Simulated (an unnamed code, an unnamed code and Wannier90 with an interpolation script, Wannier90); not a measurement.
# G0W0 band structure of ZnSe (Stilleite), part 2 of 3

G0W0 gives levels on a mesh alone; what do the bands of ZnSe (Stilleite) look like between the points?

unnamed code; LDA, Wannier functions and G0W0, plane waves, PAW. Known limits of the many-body steps: not at the basis limit; no spin-orbit coupling.

So far. Step 2 (LDA bands): The gap is direct, at Γ.

### 4. Wannier functions by Wannier90 (Se:4p Zn:4s) on 16×16×16

Localised functions give a small Hamiltonian that interpolates between mesh points at no cost.

This step: maximally localised Wannier functions from the overlaps of LDA states (plane waves, PAW).

File w.win:

```
num_iter = 1200
conv_tol = 1.0e-8
conv_window = 5
dis_num_iter = 4000
dis_conv_tol = 1.0e-8
dis_mix_ratio = 0.7
write_hr = true
use_ws_distance = false
num_print_cycles = 50
! dft wannier90 interface
! projections by site (counted from 0) and shell: 1 4P, 0 4S
! states of the run's bands (counted from 1): 1-19
num_bands = 19
num_wann  = 4
dis_win_min = 1.02
dis_win_max = 16.61
dis_froz_min = 1.02
dis_froz_max = 7.99
guiding_centres = true

begin unit_cell_cart
Ang
                      0.0                   2.8338                   2.8338
                   2.8338                      0.0                   2.8338
                   2.8338                   2.8338                      0.0
end unit_cell_cart

begin atoms_frac
Zn                       0.0                      0.0                      0.0
Se                      0.75                     0.75                     0.75
end atoms_frac

mp_grid = 16 16 16

[... the mesh's points ...]
```

Command:

```console
$ OMP_NUM_THREADS=1 mpirun -n 8 wannier90.x w > wannier90.x.log
```

Numbers of over 12 decimals in the logs are rounded to 6 here.

What it wrote:

```text
TEM
                                    ------

                              Lattice Vectors (Ang)
                    a_1     0.000000   2.833800   2.833800
                    a_2     2.833800   0.000000   2.833800
                    a_3     2.833800   2.833800   0.000000

                   Unit Cell Volume:      45.51322  (Ang^3)

                        Reciprocal-Space Vectors (Ang^-1)
                    b_1    -1.108615   1.108615   1.108615
                    b_2     1.108615  -1.108615   1.108615
                    b_3     1.108615   1.108615  -1.108615

 *----------------------------------------------------------------------------*
 |   Site       Fractional Coordinate          Cartesian Coordinate (Ang)     |
 +----------------------------------------------------------------------------+
 | zn   1   0.00000   0.00000   0.00000   |    0.00000   0.00000   0.00000    |
 | se   1   0.75000   0.75000   0.75000   |    4.25070   4.25070   4.25070    |
 *----------------------------------------------------------------------------*
                                ------------
                                K-POINT GRID
                                ------------

             Grid size = 16 x 16 x 16      Total points = 4096

 *---------------------------------- MAIN ------------------------------------*
 |  Number of Wannier Functions               :                 4             |
 |  Number of Objective Wannier Functions     :                 4             |
 |  Number of input Bloch states              :                19             |
 |  Output verbosity (1=low, 5=high)          :                 1             |
 |  Timing Level (1=low, 5=high)              :                 1             |
 |  Optimisation (0=memory, 3=speed)          :                 3             |
 |  Length Unit                               :               Ang             |
 |  Post-processing setup (write *.nnkp)      :                 F             |
 |  Using Gamma-only branch of algorithms     :                 F             |
 *----------------------------------------------------------------------------*
 *------------------------------- WANNIERISE ---------------------------------*
 |  Total number of iterations                :              1200             |
 |  Number of CG steps before reset           :                 5             |
 |  Trial step length for line search         :             2.000             |
 |  Convergence tolerence                     :         0.100E-07             |
 |  Convergence window                        :                 5             |
 |  Iterations between writing output         :                50             |
 |  Iterations between backing up to disk     :               100             |
 |  Write r^2_nm to file                      :                 F             |
 |  Write xyz WF centres to file              :                 F             |
 |  Write on-site energies <0n|H|0n> to file  :                 F             |
 |  Use guiding centre to control phases      :                 T             |
 |  Use phases for initial projections        :                 F             |
 |  Iterations before starting guiding centres:                 0             |
 |  Iterations between using guiding centres  :                 1             |
 *----------------------------------------------------------------------------*
 *------------------------------- DISENTANGLE --------------------------------*
 |  Using band disentanglement                :                 T             |
 |  Total number of iterations                :              4000             |
 |  Mixing ratio                              :             0.700             |
 |  Convergence tolerence                     :         1.000E-08             |
 |  Convergence window                        :                 3             |
 *----------------------------------------------------------------------------*
 *-------------------------------- PLOTTING ----------------------------------*
 |  Plotting Hamiltonian in WF basis          :                 T             |
 *----------------------------------------------------------------------------*

 *---------------------------------- K-MESH ----------------------------------*
 +----------------------------------------------------------------------------+
 |                    Distance to Nearest-Neighbour Shells                    |
 |                    ------------------------------------                    |
 |          Shell             Distance (Ang^-1)          Multiplicity         |
 |          -----             -----------------          ------------         |
 |             1                   0.120011                      8            |
 |             2                   0.138577                      6            |
 |             3                   0.195977                     12            |
 |             4                   0.229804                     24            |
 |             5                   0.240022                      8            |
 |             6                   0.277154                      6            |
 |             7                   0.302021                     24            |
 |             8                   0.309867                     24            |
[...]
|                   Outer:    1.02000  to   16.61000  (eV)                   |
 |                   Inner:    1.02000  to    7.99000  (eV)                   |
 +----------------------------------------------------------------------------+
   Number of target bands to extract:    4

                   Unitarised projection of Wannier functions
                   ------------------------------------------
   A_mn = <psi_m|g_n> --> S = A.A^+ --> U = S^-1/2.A
   In dis_project... done
   Using an inner window (linner = T)
   In dis_proj_froz... done

                   Extraction of optimally-connected subspace
                   ------------------------------------------
 +---------------------------------------------------------------------+<-- DIS
 |  Iter     Omega_I(i-1)      Omega_I(i)      Delta (frac.)           |<-- DIS
 +---------------------------------------------------------------------+<-- DIS
       1      13.69629283      13.19604229       3.791E-02              <-- DIS
       2      13.29652701      13.00655661       2.229E-02              <-- DIS
       3      13.06428675      12.88459278       1.395E-02              <-- DIS
      50      12.36510654      12.36493935       1.352E-05              <-- DIS
     100      12.35746630      12.35746705      -6.072E-08              <-- DIS
     150      12.35676428      12.35677031      -4.879E-07              <-- DIS
     200      12.35669544      12.35669803      -2.093E-07              <-- DIS
     250      12.35668960      12.35669048      -7.143E-08              <-- DIS
     300      12.35668940      12.35668969      -2.302E-08              <-- DIS

             <<<      Delta < 1.000E-08  over  3 iterations     >>>
             <<< Disentanglement convergence criteria satisfied >>>

        Final Omega_I    12.35668961 (Ang^2)

 +----------------------------------------------------------------------------+

 Writing checkpoint file w.chk... done

 *------------------------------- WANNIERISE ---------------------------------*
 +--------------------------------------------------------------------+<-- CONV
 | Iter  Delta Spread     RMS Gradient      Spread (Ang^2)      Time  |<-- CONV
 +--------------------------------------------------------------------+<-- CONV

 ------------------------------------------------------------------------------
 Initial State
  WF centre and spread    1  (  4.250700,  4.250700,  4.250700 )     3.09497340
  WF centre and spread    2  (  4.250700,  4.250700,  4.250700 )     3.09497340
  WF centre and spread    3  (  4.250700,  4.250700,  4.250700 )     3.09497340
  WF centre and spread    4  (  0.000000, -0.000000,  0.000000 )     3.53633783
  Sum of centres and spreads ( 12.752100, 12.752100, 12.752100 )    12.82125803

      0     0.128E+02     0.0000000000       12.8212580277       3.77  <-- CONV
        O_D=      0.1114559 O_OD=      0.3531125 O_TOT=     12.8212580 <-- SPRD
 ------------------------------------------------------------------------------
 Cycle:      1
  WF centre and spread    1  (  4.250700,  4.250700,  4.250700 )     3.09349454
  WF centre and spread    2  (  4.250700,  4.250700,  4.250700 )     3.09349454
  WF centre and spread    3  (  4.250700,  4.250700,  4.250700 )     3.09349454
  WF centre and spread    4  (  0.000000, -0.000000,  0.000000 )     3.52244125
  Sum of centres and spreads ( 12.752100, 12.752100, 12.752100 )    12.80292486

      1    -0.183E-01     0.0409224198       12.8029248640       3.80  <-- CONV
        O_D=      0.1050228 O_OD=      0.3412124 O_TOT=     12.8029249 <-- SPRD
 Delta: O_D= -0.6433107E-02 O_OD= -0.1190006E-01 O_TOT= -0.1833316E-01 <-- DLTA
 ------------------------------------------------------------------------------
 Cycle:     50
  WF centre and spread    1  (  4.250700,  4.250700,  4.250700 )     3.06102027
  WF centre and spread    2  (  4.250700,  4.250700,  4.250700 )     3.06102027
  WF centre and spread    3  (  4.250700,  4.250700,  4.250700 )     3.06102027
  WF centre and spread    4  (  0.000000, -0.000000,  0.000000 )     3.58532593
  Sum of centres and spreads ( 12.752100, 12.752100, 12.752100 )    12.76838675

     50    -0.750E-06     0.0003565298       12.7683867475       4.80  <-- CONV
        O_D=      0.1017784 O_OD=      0.3099187 O_TOT=     12.7683867 <-- SPRD
 Delta: O_D= -0.2443271E-07 O_OD= -0.7259466E-06 O_TOT= -0.7503793E-06 <-- DLTA
 ------------------------------------------------------------------------------

             <<<     Delta < 1.000E-08  over  5 iterations     >>>
             <<< Wannierisation convergence criteria satisfied >>>

 Final State
  WF centre and spread    1  (  4.250700,  4.250700,  4.250700 )     3.06079247
  WF centre and spread    2  (  4.250700,  4.250700,  4.250700 )     3.06079247
  WF centre and spread    3  (  4.250700,  4.250700,  4.250700 )     3.06079247
  WF centre and spread    4  (  0.000000, -0.000000,  0.000000 )     3.58600699
  Sum of centres and spreads ( 12.752100, 12.752100, 12.752100 )    12.76838441

         Spreads (Ang^2)       Omega I      =    12.356689613
        ================       Omega D      =     0.101778310
                               Omega OD     =     0.309916485
    Final Spread (Ang^2)       Omega Total  =    12.768384408
 ------------------------------------------------------------------------------

 Writing checkpoint file w.chk... done

 *---------------------------------------------------------------------------*
 |                               PLOTTING                                    |
 *---------------------------------------------------------------------------*

 All done: wannier90 exiting
```

Hardware: 8 MPI ranks of Arm Neoverse V2, shared host.

Numbers from this step:

* gauge-invariant spread: 12.36 Å²
* diagonal spread: 0.1018 Å²
* off-diagonal spread: 0.3099 Å²
* total spread: 12.77 Å²
* disentanglement steps: 339
* r.m.s. interpolation error: 1.70e-4 eV
* r.m.s. error near the gap: 2.13e-4 eV

Near the gap the model misses directly solved bands by 0.2 meV r.m.s. and by 1 meV at most in the window tested. This tests the starting bands, not the corrections carried with them.

Wannier functions, by row:

| function | x (Å) | y (Å) | z (Å) | spread (Å²) | nearest atom | distance (Å) |
| --- | --- | --- | --- | --- | --- | --- |
| 1 | 4.251 | 4.251 | 4.251 | 3.061 | Se2 | 0 |
| 2 | 4.251 | 4.251 | 4.251 | 3.061 | Se2 | 0 |
| 3 | 4.251 | 4.251 | 4.251 | 3.061 | Se2 | 0 |
| 4 | 0 | 0 | 0 | 3.586 | Zn1 | 0 |

Frozen up to 1.53 eV; above it the model need not follow the bands. Electronic bands along the path, in eV, zero at the valence-band top:

| point | band 12 | band 13 | band 14 | band 15 |
| --- | --- | --- | --- | --- |
| Γ | 0.00 | 0.00 | 0.00 | 1.03 |
| halfway | -2.96 | -1.26 | -1.26 | 3.90 |
| X | -4.83 | -2.20 | -2.20 | 3.33 |
| halfway | -4.81 | -2.59 | -2.10 | 4.00 |
| U | -4.78 | -3.13 | -1.81 | 4.75 |
| jump to K | -4.78 | -3.13 | -1.81 | 4.75 |
| halfway | -3.41 | -1.77 | -0.50 | 3.86 |
| Γ | 0.00 | 0.00 | 0.00 | 1.03 |
| halfway | -3.12 | -0.48 | -0.48 | 2.94 |
| L | -5.29 | -0.87 | -0.87 | 2.66 |
| halfway | -4.95 | -2.45 | -1.48 | 4.54 |
| W | -4.75 | -2.80 | -2.70 | 5.44 |
| halfway | -4.79 | -2.51 | -2.46 | 4.50 |
| X | -4.83 | -2.20 | -2.20 | 3.33 |

The same for Kohn-Sham, solved directly:

| point | band 12 | band 13 | band 14 | band 15 |
| --- | --- | --- | --- | --- |
| Γ | 0.00 | 0.00 | 0.00 | 1.03 |
| X | -4.83 | -2.20 | -2.20 | 2.81 |
| U | -4.78 | -3.13 | -1.81 | 3.43 |
| K | -4.78 | -3.13 | -1.81 | 3.43 |
| Γ | 0.00 | 0.00 | 0.00 | 1.03 |
| L | -5.29 | -0.87 | -0.87 | 2.35 |
| W | -4.75 | -2.80 | -2.70 | 5.35 |
| X | -4.83 | -2.20 | -2.20 | 2.81 |

The first set of electronic bands as a text plot (rows in eV):

```
    5.2 |                                               +++++
    4.8 |                ++++++                        +     +
    4.3 |               +      +                     ++       +
    3.9 |      +++++   +        +                              +
    3.4 |    ++     +++          +                  +           +
    3.0 |   +                     ++        ++++  ++
    2.5 |                                 ++    ++
    2.1 |  +                        +    +
    1.6 | +                          +
    1.2 |+                            +++
    0.7 |
    0.3 |
   -0.1 |***                     ***********
   -0.6 | * *                  ** ** *  *   ****
   -1.0 |  * ***             **  *       *      *****
   -1.5 |       *          **       *              ****
   -1.9 |   *    ****  ****     * **      *          * **
   -2.4 |    **      ***       *           *          *  *  *****
   -2.8 |      *        **  ***  *                     ******
   -3.3 |                 **    *           *
   -3.7 |       *              *             *
   -4.2 |        *           **               *
   -4.6 |         ***********                  *        *********
   -5.1 |                                       ********
         Γ           X  U|K            Γ         L        W     X
```

### 5. G0W0 at every point of the mesh: 8×8×8 mesh, 209 empty bands, screening to 160 eV

Now the one-shot GW correction: screening in the RPA, then the self-energy of the levels asked for.

This step: G0W0 on LDA, plane waves, PAW.

File input.yaml:

```yaml
crystal:
  lattice:
    - [0.0, 2.8338, 2.8338]
    - [2.8338, 0.0, 2.8338]
    - [2.8338, 2.8338, 0.0]
  atoms:
    - { symbol: Zn, position: [0.0, 0.0, 0.0] }
    - { symbol: Se, position: [0.75, 0.75, 0.75] }
kpoints:
  mp_grid: { grid: [8, 8, 8] }
hamiltonian:
  xc: lda
scf:
  occupations: { method: fixed }
gw:
  n_empty_bands: 209
  ecut_chi: 160.0
  qp_bands: [v3, c1]
  screening: { model: contour_deformation }
```

Command:

```console
$ dft run input.yaml --threads 12 --pin off --max-ram 22118MiB --backend cpu --events-out ev --progress --plain --runs-dir out
```

What it wrote:

```text
[...]
Crystal: 2 atoms, lattice volume = 45.513 Å³
Basis set: ecut = 420 eV, 893 PW (Γ)
Bands: 18, of which v1, the nominal top of the filled ones, is band 14 counted from 1 (13 counted from 0)
Symmetry: 24 space group operations
[...]
k-points: 29 of 512 (time reversal used)
[...]
SCF iter   1: F=—  HF=-8630.826467 eV  |F-HF|=—  |Δ(HF+E_count)|=         —  Δρ=5.35e-3  dr2=7.95e-3  ethr=1.77e-3  ⟨swp⟩=5.0  Hψ=2390  notcnv=0  defer=51
[...]
SCF iter   6: F=-8630.823861 eV  HF=-8630.823861 eV  |F-HF|=5.95e-9  |Δ(HF+E_count)|=   5.30e-8  Δρ=4.16e-6  dr2=4.54e-9  ethr=3.57e-10  ⟨swp⟩=5.0  Hψ=1954  notcnv=0
SCF 1 converged in 6 iterations: F = -8630.823861 eV  dr2 = 4.54e-9
[...]
G₀W₀ screening: q 1/29
[... further progress lines ...]
SCF converged after 6 iterations
Free energy (F): -8630.823861 eV
[...]
Internal energy: -8630.823861 eV  (E = F + TS)
E sigma→0 (E₀):  -8630.823861 eV
Fermi energy:    6.453830 eV
[...]
--- Band table (eV; the first three rows and the last of 29) ---
  k-point 0: bands = [... 10 lower, 0.1559, 6.4538, 6.4538, 6.4538, 7.4856, 12.1702, 12.1702, 12.1702]
  k-point 1: bands = [... 10 lower, 0.1545, 5.0707, 6.3003, 6.3003, 8.5333, 12.0802, 12.4244, 12.4244]
  k-point 2: bands = [... 10 lower, 0.1559, 3.3368, 5.9731, 5.9731, 9.0120, 12.8032, 12.8032, 12.8548]
  k-point 28: bands = [... 10 lower, 0.4567, 1.7071, 3.6551, 3.7583, 11.8004, 11.8981, 13.2622, 14.0196]
--- G₀W₀: contour deformation, 7 samples at zero and on the imaginary axis and 3 off it, 512 q-points, 209 empty bands' worth ---
  eigenvalues of the whole cell's RPA ε∞ on this k-mesh (on a slab, of 1 + 4πα/V) = 8.5114, 8.5114, 8.5114; static W/v taken at q = 0 is 0.117490
  bands read: the sum over 223 bands ends inside a degenerate multiplet in 3 slots, whose members it reads at an even weight; the widest, k=0: bands 223 to 224 (counted from 1) at 1/2 each
    ik  band        ε_KS         Σx   Σc(E_QP)       V_xc       Z   E_QP_lin       E_QP  E_QP is
     0    12      6.4538   -21.6026     1.8664   -19.0922  0.7629     5.7965     5.8098  root
     0    13      6.4538   -21.6026     1.8664   -19.0922  0.7629     5.7965     5.8098  root
     0    14      6.4538   -21.6026     1.8664   -19.0922  0.7629     5.7965     5.8098  root
     0    15      7.4856   -10.0464    -3.7373   -14.3586  0.7930     8.0690     8.0605  root
     1    12      5.0707   -20.4056     1.8895   -17.9542  0.7539     4.4980     4.5088  root
     1    13      6.3003   -21.3318     1.9007   -18.7804  0.7619     5.6357     5.6496  root
     1    14      6.3003   -21.3318     1.9007   -18.7804  0.7619     5.6357     5.6496  root
     1    15      8.5333   -10.8395    -3.6472   -14.9687  0.7851     9.0210     9.0152  root
     2    12      3.3368   -21.6333     3.0146   -17.9378  0.7217     2.6393     2.6559  root
     2    13      5.9731   -20.8095     1.9774   -18.1671  0.7596     5.2929     5.3081  root
     2    14      5.9731   -20.8095     1.9774   -18.1671  0.7596     5.2929     5.3081  root
     2    15      9.0120    -9.2395    -4.0734   -13.8697  0.7859     9.5775     9.5687  root
     3    12      1.8952   -21.8169     3.8199   -17.2871  0.6928     1.1636     1.1853  root
     3    13      5.6891   -20.3646     2.0369   -17.6516  0.7575     4.9966     5.0129  root
[...]
27    15     10.1713    -7.4869    -3.8774   -11.6901  0.7880    10.5000    10.4972  root
    28    12      1.7071   -18.8214     3.2248   -14.9998  0.6988     1.1003     1.1103  root
    28    13      3.6551   -20.2162     2.9915   -16.4608  0.7288     2.8601     2.8913  root
    28    14      3.7583   -16.6536     2.3123   -13.6729  0.7351     3.0689     3.0899  root
    28    15     11.8004    -8.1340    -4.1406   -12.5954  0.7701    12.1245    12.1213  root
```

Run time: 13 min. Hardware: 12 threads; peak memory 1.8 GiB.

This step gave:

- bands summed: 223
- RPA ε∞ on this mesh (eigenvalues): 8.511, 8.511, 8.511
- plane waves in the screening matrix: 181
- q-points in the mesh: 512
- G0W0 gap on the mesh: 2.251 eV
- k of the valence top: 0, 0, 0
- k of the conduction bottom: 0, 0, 0
- starting gap on the mesh: 1.032 eV
- Z at the valence top: 0.7629
- Z at the conduction bottom: 0.7930
- least direct G0W0 gap on the computed points: 2.251 eV

The gap on the mesh goes from 1.03 eV to 2.25 eV, a correction of +1.22 eV. Between the two edge states, bare exchange in place of the xc potential would open the gap by 6.82 eV, and correlation takes back 5.60 eV.

(Part 2 of 3 ends here.)

[Paths, hosts, dates, memory and timing lines, banners, echoed tables and standing remarks are left out of the program output.]

[Logs are printed without paths, hosts, clocks, repeated set-up lines and the standing remarks that a program may print on its own settings, such as how far it seeks lower states.]

[Runs of the session that timed out or met a known fault of the program may be left out.]

[Hosts, paths, dates, database ids (printed as entryN), source tags and the programs' standing remarks are cut or masked in the printed files.]
